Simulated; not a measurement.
# 2H-TiBr2 bilayer (2H stacking) in a perpendicular field

Aim: how the 2H-TiBr2 bilayer (2H stacking) screens a field along its normal, and what the field does to its bands. A positive field points along +c.

Method: plane-wave DFT, PBE-D4, built-in PAW.

### 1. The starting structure

The cell holds 6 atoms: 4 Br and 2 Ti. Cell: a = 3.614 Å, b = 3.614 Å, c = 51.603 Å, α = 90.0°, β = 90.0°, γ = 120.0°. Regions: layer 1: 2H-TiBr2, 3 atoms (2 Br and 1 Ti); layer 2: 2H-TiBr2, 3 atoms (2 Br and 1 Ti). Vacuum lies along c.

### 2. Relaxation

The starting cell is a guess, so the in-plane lattice and the atoms are relaxed first, with the slab cut off from its images along the normal.

Input file input.yaml:

```yaml
crystal:
  lattice:
    - [3.61416, 0.0, 0.0]
    - [-1.80708, 3.1299543733, 0.0]
    - [0.0, 0.0, 51.6032940707]
  atoms:
    - { symbol: Br, position: [0.3333333333, 0.6666666667, 0.4001682523] }
    - { symbol: Ti, position: [0.0, 0.0, 0.4345812399] }
    - { symbol: Br, position: [0.3333333333, 0.6666666667, 0.4689942274] }
    - { symbol: Br, position: [0.0, 0.0, 0.5310057726] }
    - { symbol: Ti, position: [0.3333333333, 0.6666666667, 0.5654187601] }
    - { symbol: Br, position: [0.0, 0.0, 0.5998317477] }
  periodic: [true, true, false]
kpoints:
  mp_grid: { grid: [12, 12, 1] }
hamiltonian:
  xc: pbe
  dispersion: d4
scf:
  occupations: { method: fermi_dirac, width: 0.05 }
  convergence: { dr2_threshold: 1.0e-09 }
relax:
  f_tol: 0.004
  max_steps: 90
  cell: {}
output:
  write_potential: true
  write_density: true
  volumetric_format: npy
```

Started as:

```sh
$ dft run input.yaml --threads 4 --pin off --max-ram 6144MiB --backend cpu --events-out ev --progress --plain --runs-dir out
```

Numbers of over 12 decimals in the logs are rounded to 6 here.

Output:

```text
Warning: relax.cell: scf.convergence.dr2_threshold = 1e-9 eV is looser than the 1.45552021194e-10 eV advised for a relaxation that steers and ends on the stress (1e-10 eV for each atom of the cell: 6, times the square of relax.cell.stress_2d_tol = 0.05 N/m over 20.3 Å (the atoms' height at the walk's start and 5 Å past either face), 2.463e-2 GPa, over a crystal's default 0.05). What an SCF threshold leaves in a stress goes as its square root, and in the free energy as the threshold itself, and one threshold admits the most on a small cell: [figures from the program's tests cut] Set scf.convergence.dr2_threshold to 1.45552021194e-10 eV or tighter. [rest of the remark cut]
Engine: dft, x86_64-unknown-linux-gnu
Pseudopotentials: kind: paw
Pseudopotential: Br, paw, valence charge 7, recommended cutoff 420 eV (normal), Br.paw
Pseudopotential: Ti, paw, valence charge 12, recommended cutoff 420 eV (normal), Ti.paw
Functional definition: PBE
  parameter kappa = 0.804
  parameter beta = 0.066725
  exchange = pbe_x(kappa = kappa, mu = beta*pi^2/3)
  correlation = pbe_c(beta = beta)
Crystal: 6 atoms, lattice volume = 583.745 Å³
Basis set: ecut = 420 eV, 11249 PW (Γ), exchange–correlation on 50×50×720 points (8 copies of the dense FFT grid, shifted against one another)
Bands: 32, of which v1, the nominal top of the filled ones, is band 26 counted from 1 (25 counted from 0)
Symmetry: 12 space group operations
Space group: P-3m1 (ITA 164), of the structure as read, at distance tolerance 8.4e-5 Å
k-points: 19 of 144
Non-local potential: Br, projectors of the file, l = 0: 2, l = 1: 2, l = 2: 2
Non-local potential: Ti, projectors of the file, l = 0: 3, l = 1: 2, l = 2: 3, l = 3: 1
PAW form: soft (Blöchl's): semilocal exchange-correlation on the pseudo side does not see the compensation charge
PAW one-centre angular grid: Br, 110 points (default); XC on 64 Gauss nodes
PAW one-centre angular grid: Ti, 590 points (default); XC on 64 Gauss nodes
Initial density: superposition of atomic densities (neutral atoms: chi_scale 0, normalization atom), corrected by the library's trained network
Initial wavefunctions: pseudopotential atomic-orbital guess
Functional: x = pbe(κ = 0.804, μ = 0.219515), c = pbe(β = 0.066725)
SCF iter   1: F=—  HF=-16139.704087 eV  |F-HF|=—  |Δ(HF+E_count)|=         —  Δρ=2.05e-3  dr2=1.64e-2  ethr=1.77e-3  ⟨swp⟩=13.5  Hψ=3766  notcnv=0
preconditioner: auto → Resta (q_TF=auto, 1.823 Å⁻¹)  ε∞=2.4  [insulator: Δε(μ)=0.595 eV  Ē_g=7.703 eV  σ=0.050 eV  W_gap=0.99  n_scr=28 (ndim 8)  ℏωp=9.2 eV  f_vac=0.727  D(μ)=0.02/eV (n_scr^D=0)  ε∞_Penn≈2.4  vacuum switching on, ρ_ref=4.3e-3 e/Å³]
SCF iter   2: F=—  HF=-16139.708589 eV  |F-HF|=—  |Δ(HF+E_count)|=   4.50e-3  Δρ=1.00e-3  dr2=3.56e-3  ethr=3.15e-5  ⟨swp⟩=3.3  Hψ=1682  notcnv=0
SCF iter   3: F=—  HF=-16139.711734 eV  |F-HF|=—  |Δ(HF+E_count)|=   3.15e-3  Δρ=6.41e-4  dr2=3.78e-3  ethr=6.85e-6  ⟨swp⟩=3.2  Hψ=1331  notcnv=0
SCF iter   4: F=—  HF=-16139.711526 eV  |F-HF|=—  |Δ(HF+E_count)|=   2.08e-4  Δρ=1.84e-4  dr2=1.31e-4  ethr=6.85e-6  ⟨swp⟩=2.5  Hψ=1034  notcnv=0
SCF iter   5: F=—  HF=-16139.711713 eV  |F-HF|=—  |Δ(HF+E_count)|=   1.87e-4  Δρ=5.15e-5  dr2=3.99e-5  ethr=2.53e-7  ⟨swp⟩=2.9  Hψ=1213  notcnv=0
SCF iter   6: F=—  HF=-16139.711736 eV  |F-HF|=—  |Δ(HF+E_count)|=   2.33e-5  Δρ=2.60e-5  dr2=4.36e-6  ethr=7.67e-8  ⟨swp⟩=2.7  Hψ=918  notcnv=0
SCF iter   7: F=—  HF=-16139.711778 eV  |F-HF|=—  |Δ(HF+E_count)|=   4.12e-5  Δρ=1.35e-5  dr2=1.48e-6  ethr=8.39e-9  ⟨swp⟩=3.5  Hψ=1397  notcnv=0
SCF iter   8: F=—  HF=-16139.711778 eV  |F-HF|=—  |Δ(HF+E_count)|=   6.96e-8  Δρ=4.49e-6  dr2=1.49e-7  ethr=2.84e-9  ⟨swp⟩=2.4  Hψ=806  notcnv=0
SCF iter   9: F=—  HF=-16139.711778 eV  |F-HF|=—  |Δ(HF+E_count)|=   5.32e-8  Δρ=5.27e-7  dr2=2.10e-9  ethr=2.87e-10  ⟨swp⟩=2.7  Hψ=1183  notcnv=0
SCF iter  10: F=-16139.711778 eV  HF=-16139.711778 eV  |F-HF|=3.67e-10  |Δ(HF+E_count)|=   2.10e-9  Δρ=2.43e-7  dr2=5.36e-10  ethr=1.92e-12  ⟨swp⟩=12.9  Hψ=5671  notcnv=0
SCF 1 converged in 10 iterations: F = -16139.711778 eV  dr2 = 5.36e-10
  greatest PAW one-centre occupation: 0.999 electrons in one spin orbital (limit 2), on the Ti atom at site 4 (counted from 0), in its partial waves of l = 0
relax step   1: F+E_penalty+E_count = -16139.71177766 eV  Δ(F+E_penalty+E_count) = +0.000e0 eV  max|allowed force component| = 1.013e0 eV/Å  Δτ_max = 0.0000 Å  P = -9.704 N/m  Ω = 583.745 Å³  fix = [c, alpha, beta]  reactions: c -0.000 N/m  (10 SCF iters, accepted)
Crystal: 6 atoms, lattice volume = 554.370 Å³
Basis set: ecut = 420 eV, 10739 PW (Γ), exchange–correlation on 50×50×720 points (8 copies of the dense FFT grid, shifted against one another)
Initial density: handed on by an earlier stage of this run
Initial wavefunctions: those handed on with the density
iter 1 solved again at ethr=1.87e-3 eV; its pass at ethr=3.10e-3 eV (dr2=9.74e-1 eV) is discarded
SCF iter   1: F=—  HF=-16140.253602 eV  |F-HF|=—  |Δ(HF+E_count)|=         —  Δρ=8.00e-3  dr2=9.77e-1  ethr=1.87e-3  ⟨swp⟩=1.3  Hψ=5124  notcnv=0
preconditioner: auto → Resta (q_TF=auto, 1.839 Å⁻¹)  ε∞=2.4  [insulator: Δε(μ)=0.603 eV  Ē_g=8.097 eV  σ=0.050 eV  W_gap=0.99  n_scr=30 (ndim 8)  ℏωp=9.5 eV  f_vac=0.733  D(μ)=0.01/eV (n_scr^D=0)  ε∞_Penn≈2.4  vacuum switching on, ρ_ref=4.8e-3 e/Å³]
SCF iter   2: F=—  HF=-16140.183121 eV  |F-HF|=—  |Δ(HF+E_count)|=   7.05e-2  Δρ=7.18e-3  dr2=4.74e-1  ethr=1.87e-3  ⟨swp⟩=4.1  Hψ=1384  notcnv=0
SCF iter   3: F=—  HF=-16140.086705 eV  |F-HF|=—  |Δ(HF+E_count)|=   9.64e-2  Δρ=1.76e-3  dr2=1.27e-2  ethr=9.11e-4  ⟨swp⟩=3.5  Hψ=1104  notcnv=0
SCF iter   4: F=—  HF=-16140.089713 eV  |F-HF|=—  |Δ(HF+E_count)|=   3.01e-3  Δρ=1.12e-3  dr2=1.29e-2  ethr=2.45e-5  ⟨swp⟩=3.2  Hψ=1411  notcnv=0
SCF iter   5: F=—  HF=-16140.087528 eV  |F-HF|=—  |Δ(HF+E_count)|=   2.19e-3  Δρ=1.81e-4  dr2=1.41e-4  ethr=2.45e-5  ⟨swp⟩=2.7  Hψ=1041  notcnv=0
SCF iter   6: F=—  HF=-16140.087564 eV  |F-HF|=—  |Δ(HF+E_count)|=   3.65e-5  Δρ=7.91e-5  dr2=2.63e-4  ethr=2.72e-7  ⟨swp⟩=3.4  Hψ=1392  notcnv=0
SCF iter   7: F=—  HF=-16140.087524 eV  |F-HF|=—  |Δ(HF+E_count)|=   4.02e-5  Δρ=1.50e-5  dr2=1.24e-6  ethr=2.72e-7  ⟨swp⟩=2.7  Hψ=887  notcnv=0
SCF iter   8: F=—  HF=-16140.087610 eV  |F-HF|=—  |Δ(HF+E_count)|=   8.63e-5  Δρ=8.19e-6  dr2=3.31e-7  ethr=2.38e-9  ⟨swp⟩=3.5  Hψ=1447  notcnv=0
SCF iter   9: F=—  HF=-16140.087610 eV  |F-HF|=—  |Δ(HF+E_count)|=   4.42e-8  Δρ=2.17e-6  dr2=6.59e-8  ethr=6.37e-10  ⟨swp⟩=2.9  Hψ=1223  notcnv=0
[...]
SCF iter   7: F=—  HF=-16140.275316 eV  |F-HF|=—  |Δ(HF+E_count)|=   3.45e-5  Δρ=1.69e-5  dr2=3.76e-6  ethr=2.96e-8  ⟨swp⟩=3.1  Hψ=1271  notcnv=0
SCF iter   8: F=—  HF=-16140.275355 eV  |F-HF|=—  |Δ(HF+E_count)|=   3.84e-5  Δρ=6.68e-6  dr2=4.18e-7  ethr=7.23e-9  ⟨swp⟩=2.7  Hψ=993  notcnv=0
SCF iter   9: F=—  HF=-16140.275355 eV  |F-HF|=—  |Δ(HF+E_count)|=   1.14e-8  Δρ=1.09e-6  dr2=1.07e-8  ethr=8.04e-10  ⟨swp⟩=3.2  Hψ=1215  notcnv=0
SCF iter  10: F=-16140.275355 eV  HF=-16140.275355 eV  |F-HF|=1.86e-10  |Δ(HF+E_count)|=   1.15e-8  Δρ=3.90e-7  dr2=9.44e-10  ethr=1.92e-12  ⟨swp⟩=11.0  Hψ=6094  notcnv=0
SCF 3 converged in 10 iterations: F = -16140.275355 eV  dr2 = 9.44e-10
relax step   3: F+E_penalty+E_count = -16140.27535476 eV  Δ(F+E_penalty+E_count) = -1.877e-1 eV  max|allowed force component| = 1.226e-1 eV/Å  Δτ_max = 0.1951 Å  P = +0.074 N/m  Ω = 524.989 Å³  energy of the carried Pulay correction = +1.248e-3 eV  fix = [c, alpha, beta]  reactions: c +0.000 N/m  (10 SCF iters, accepted)
[...]
relax step   4: F+E_penalty+E_count = -16140.27716067 eV  Δ(F+E_penalty+E_count) = -1.806e-3 eV  max|allowed force component| = 3.296e-2 eV/Å  Δτ_max = 0.1207 Å  P = -0.112 N/m  Ω = 526.703 Å³  energy of the carried Pulay correction = +1.209e-3 eV  fix = [c, alpha, beta]  reactions: c -0.000 N/m  (10 SCF iters, accepted)
[...]
relax step   5: F+E_penalty+E_count = -16140.27925058 eV  Δ(F+E_penalty+E_count) = -2.090e-3 eV  max|allowed force component| = 1.918e-2 eV/Å  Δτ_max = 0.0457 Å  P = -0.033 N/m  Ω = 526.712 Å³  energy of the carried Pulay correction = +1.209e-3 eV  fix = [c, alpha, beta]  reactions: c -0.000 N/m  (9 SCF iters, accepted)
[...]
relax step   6: F+E_penalty+E_count = -16140.27955486 eV  Δ(F+E_penalty+E_count) = -3.043e-4 eV  max|allowed force component| = 9.239e-3 eV/Å  Δτ_max = 0.0267 Å  P = -0.002 N/m  Ω = 526.613 Å³  energy of the carried Pulay correction = +1.211e-3 eV  fix = [c, alpha, beta]  reactions: c -0.000 N/m  (8 SCF iters, accepted)
[...]
relax step   7: F+E_penalty+E_count = -16140.27957413 eV  Δ(F+E_penalty+E_count) = -1.926e-5 eV  max|allowed force component| = 2.473e-3 eV/Å  Δτ_max = 0.0047 Å  P = +0.002 N/m  Ω = 526.601 Å³  energy of the carried Pulay correction = +1.212e-3 eV  fix = [c, alpha, beta]  reactions: c +0.000 N/m  (7 SCF iters, accepted)
Basis set: ecut = 420 eV, 10241 PW (Γ), exchange–correlation on 48×48×720 points (8 copies of the dense FFT grid, shifted against one another)
Initial wavefunctions: pseudopotential atomic-orbital guess (no wavefunctions were taken with the density)
iter 1 solved again at ethr=1.17e-7 eV; its pass at ethr=3.10e-3 eV (dr2=6.09e-5 eV) is discarded
SCF iter   1: F=—  HF=-16140.277905 eV  |F-HF|=—  |Δ(HF+E_count)|=         —  Δρ=4.47e-5  dr2=1.34e-6  ethr=1.17e-7  ⟨swp⟩=7.8  Hψ=7713  notcnv=0
preconditioner: auto → Resta (q_TF=auto, 1.855 Å⁻¹)  ε∞=2.3  [insulator: Δε(μ)=0.720 eV  Ē_g=8.382 eV  σ=0.050 eV  W_gap=1.00  n_scr=30 (ndim 8)  ℏωp=9.7 eV  f_vac=0.730  D(μ)=0.00/eV (n_scr^D=0)  ε∞_Penn≈2.3  vacuum switching on, ρ_ref=5.1e-3 e/Å³]
SCF iter   2: F=—  HF=-16140.277846 eV  |F-HF|=—  |Δ(HF+E_count)|=   5.97e-5  Δρ=2.27e-5  dr2=4.13e-7  ethr=2.58e-9  ⟨swp⟩=3.2  Hψ=1378  notcnv=0
SCF iter   3: F=—  HF=-16140.277847 eV  |F-HF|=—  |Δ(HF+E_count)|=   1.30e-6  Δρ=8.80e-6  dr2=6.13e-7  ethr=7.95e-10  ⟨swp⟩=3.4  Hψ=1294  notcnv=0
SCF iter   4: F=—  HF=-16140.277847 eV  |F-HF|=—  |Δ(HF+E_count)|=   8.37e-8  Δρ=1.84e-6  dr2=8.02e-9  ethr=7.95e-10  ⟨swp⟩=2.8  Hψ=1107  notcnv=0
SCF iter   5: F=-16140.277847 eV  HF=-16140.277847 eV  |F-HF|=7.35e-10  |Δ(HF+E_count)|=   7.80e-9  Δρ=5.28e-7  dr2=4.21e-10  ethr=1.92e-12  ⟨swp⟩=10.4  Hψ=5687  notcnv=0
SCF 8 converged in 5 iterations: F = -16140.277847 eV  dr2 = 4.21e-10
relax step   8: F+E_penalty+E_count = -16140.27784698 eV  Δ(F+E_penalty+E_count) = +1.727e-3 eV  max|allowed force component| = 2.477e-3 eV/Å  Δτ_max = 0.0000 Å  P = +0.014 N/m  Ω = 526.601 Å³  fix = [c, alpha, beta]  reactions: c +0.000 N/m  stress off target by 1.39e-2 N/m on what of the cell is left free  SCF on the basis re-selected at this cell (its energy is not comparable with the rows above)  (5 SCF iters)
basis re-selected at this cell: Δ(F+E_penalty+E_count) = +1.727e-3 eV, ΔP = +0.011 N/m vs the last step (what re-selecting the basis moved, of the pressure what is left beyond the Pulay correction that the steps carried, after the strain that the cell walked since its last selection, with what the two solves' SCF thresholds leave and, on support functions, any second-order correction that the steps lacked; it is no measure of the basis error at this ecutwfc). The dense FFT grid was sized anew with the basis: this SCF ran on 24×24×360 points, the steps before it on 25×25×360, so part of this shift can come from that change (see relax.cell in the input reference). [rest of the remark cut]
SCF converged after 5 iterations
Free energy (F): -16140.277847 eV
Harris-Foulkes:  -16140.277847 eV  (|F-HF|=7.35e-10)
Internal energy: -16140.277759 eV  (E = F + TS)
E sigma→0 (E₀):  -16140.277803 eV
Entropy (-TS):   -0.000088 eV (-0.015 meV/atom)
Fermi energy:    -3.524303 eV
--- Per-component energies (eV) ---
  E_band       = -1090.891075
  E_kinetic    = 1082.066337
  E_local      = -213265.577682  (includes V_loc(G=0)·N_el)
  E_nonlocal   = 300.677423
  E_hartree    = 105920.862768
  E_xc         = -1254.186240
  E_vxc        = -660.229731  (∫ρ·V_xc dr)
  E_paw        = -11083.129469  (= ΣΔE_a)
  E_vpaw       = -389.553562  (= ΣTr[D̂ρ^β])
  E_aug_tail   = 0.000199  (compensation charges beyond the density's cutoff)
  E_ewald      = 102160.497890
  E_disp       = -1.488985  (pairwise vdW)
  E_smearing   = -0.000088  (= −TS)
  E_closure    = 0.000000  (closes the sum)
  Σ components = -16140.277847   (vs F -16140.277847, Δ=0.00e0)
--- Forces (eV/Å), atoms counted from 1 ---
  atom   1  Br    -0.00000000     0.00000000    -0.00158910
  atom   2  Ti     0.00000000    -0.00000000     0.00247726
  atom   3  Br    -0.00000000     0.00000000    -0.00072376
  atom   4  Br     0.00000000     0.00000000     0.00072376
  atom   5  Ti     0.00000000     0.00000000    -0.00247726
  atom   6  Br     0.00000000     0.00000000     0.00158910
  max |Σ_I F_I| component: 4.63e-18 eV/Å
--- 2D stress c σ (N/m, compression-positive) ---
        0.013884       0.000000       0.000000
       -0.000000       0.013884       0.000000
        0.000000       0.000000       0.000000
  P = ½ c Tr σ = 0.0139 N/m
--- Band table (eV; the first three rows and the last of 19) ---
  k-point 0: bands = [... 22 lower, -6.8064, -6.8064, -4.1989, -4.0140, -2.8611, -2.8611, -2.8305, -2.8305, ... 2 higher]
  k-point 1: bands = [... 22 lower, -6.9476, -6.9111, -4.1979, -4.0596, -2.9357, -2.8912, -2.8637, -2.8306, ... 2 higher]
  k-point 2: bands = [... 22 lower, -7.2101, -7.1715, -4.2533, -4.2183, -3.0567, -2.9101, -2.8414, -2.8072, ... 2 higher]
  k-point 18: bands = [... 22 lower, -7.9033, -7.9033, -3.8774, -3.8375, -2.8226, -2.8226, -2.4386, -2.2188, ... 2 higher]
  the weakly bound empty levels are not read free of the cell's end (no_gap_told)
--- Relaxed structure (7 steps of the walk, 7 accepted, 1 SCFs on fresh bases) ---
  F+E_penalty+E_count = -16140.27784698 eV   max|allowed force component| = 2.477e-3 eV/Å   (the final SCF, on the basis selected at the relaxed cell)
  cell:  # Å, volume = 526.6007 Å³
    - [3.432707, 0.0, 0]
    - [-1.716353, 2.972811, 0]
    - [0, 0, 51.6032940707]
  atoms:
    - { symbol: Br, position: [0.333333, 0.666667, 0.402397] }
    - { symbol: Ti, position: [9.836053010169477e-18, -5.0885221963063406e-17, 0.435134] }
    - { symbol: Br, position: [0.333333, 0.666667, 0.467844] }
    - { symbol: Br, position: [1.0467642101547796e-17, -5.0885221963063406e-17, 0.532156] }
    - { symbol: Ti, position: [0.333333, 0.666667, 0.564866] }
    - { symbol: Br, position: [6.8964234306207186e-18, -5.0885221963063406e-17, 0.597603] }
```

It took 45 s on 4 threads of Intel Xeon Platinum 8375C at 2.90GHz (Ice Lake), shared host; peak memory 1.2 GiB.

Relaxation path:

| step | energy less that of the first step (eV) | largest force component (eV/Å) | volume (Å³) |
| --- | --- | --- | --- |
| 1 | 0.0000 | 1.0133 | 583.74 |
| 2 | -0.3758 | 0.8308 | 554.37 |
| 3 | -0.5636 | 0.1226 | 524.99 |
| 4 | -0.5654 | 0.0330 | 526.70 |
| 5 | -0.5675 | 0.0192 | 526.71 |
| 6 | -0.5678 | 0.0092 | 526.61 |
| 7 | -0.5678 | 0.0025 | 526.60 |
| 8* | -0.5661 | 0.0025 | 526.60 |

Relaxation steps marked * repeat the geometry before them on a plane-wave basis chosen anew for their cell, so energy and pressure can jump there.

Forces are held to the 12 operations that the run works with; a distortion that breaks them can't arise in this run.

| cell as run | before | after | change |
| --- | --- | --- | --- |
| a (Å) | 3.614 | 3.433 | -5.0 % |
| b (Å) | 3.614 | 3.433 | -5.0 % |

The atoms that moved most (Å, along periodic axes as changes of fractional coordinates times the final cell, across vacuum about the mean position):

| atom | dx | dy | dz | length |
| --- | --- | --- | --- | --- |
| Br1 | 0.000 | 0.000 | 0.115 | 0.115 |
| Br6 | 0.000 | 0.000 | -0.115 | 0.115 |
| Br3 | 0.000 | 0.000 | -0.059 | 0.059 |
| Br4 | 0.000 | 0.000 | 0.059 | 0.059 |
| Ti2 | 0.000 | 0.000 | 0.029 | 0.029 |
| Ti5 | 0.000 | 0.000 | -0.029 | 0.029 |

The relaxed structure:

```xyz
6
Lattice="3.4327 0.0000 0.0000 -1.7164 2.9728 0.0000 0.0000 0.0000 51.6033" Properties=species:S:1:pos:R:3
Br    0.0000    1.9819   20.7650
Ti    0.0000    0.0000   22.4543
Br    0.0000    1.9819   24.1423
Br    0.0000    0.0000   27.4610
Ti    0.0000    1.9819   29.1489
Br    0.0000    0.0000   30.8383
```

The lattice constant a goes from 3.614 to 3.433 Å.

(Continued in part 2 of 3.)

[Logs are printed without paths, hosts, clocks, repeated set-up lines and the standing remarks that a program may print on its own settings, such as how far it seeks lower states.]

[Hosts, paths, dates, database ids (printed as entryN), source tags and the programs' standing remarks are cut or masked in the printed files.]

[Maps of the electrostatic potential energy from the program leave out the sawtooth potential of an applied field or a dipole correction, so their vacuum need not be flat; planar profiles and work functions include it.]
